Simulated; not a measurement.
Planning a run of the program on YAs (honeycomb monolayer). The input:

```yaml
crystal:
  lattice:
    - [4.6985374882, 0.0, 0.0]
    - [-2.3492687441, 4.0690528254, 0.0]
    - [0.0, 0.0, 23.2]
  atoms:
    - { symbol: "Y", position: [0.3333333333, 0.6666666667, 0.4999703186] }
    - { symbol: As, position: [0.6666666667, 0.3333333333, 0.5000296814] }
  periodic: [true, true, false]
kpoints:
  mp_grid: { grid: [12, 12, 1] }
hamiltonian:
  xc: pbe
scf:
  occupations: { method: fixed }
  n_extra_bands: 41
output:
  optics: { e_range: [0, 12], de: 0.05, sigma: 0.1 }
```

```sh
dft run input.yaml --threads 8 --pin off --max-ram 13824MiB --backend cpu --events-out ev --progress --plain --runs-dir out
```

How long will it take on 8 threads of Arm Neoverse V1, shared host, and how much memory?

It took 18 s; on shared hardware allow 9 s to 36 s. Peak host memory was 1.4 GiB.

[Paths, hosts, dates, memory and timing lines, banners, echoed tables and standing remarks are left out of the program output.]

[Logs are printed without paths, hosts, clocks, repeated set-up lines and the standing remarks that a program may print on its own settings, such as how far it seeks lower states.]

[Runs of the session that timed out or met a known fault of the program may be left out.]

[Cells called generated may have been cut or substituted from an entry of the Crystallography Open Database or the Materials Project.]

[Hosts, paths, dates, database ids (printed as entryN), source tags and the programs' standing remarks are cut or masked in the printed files.]
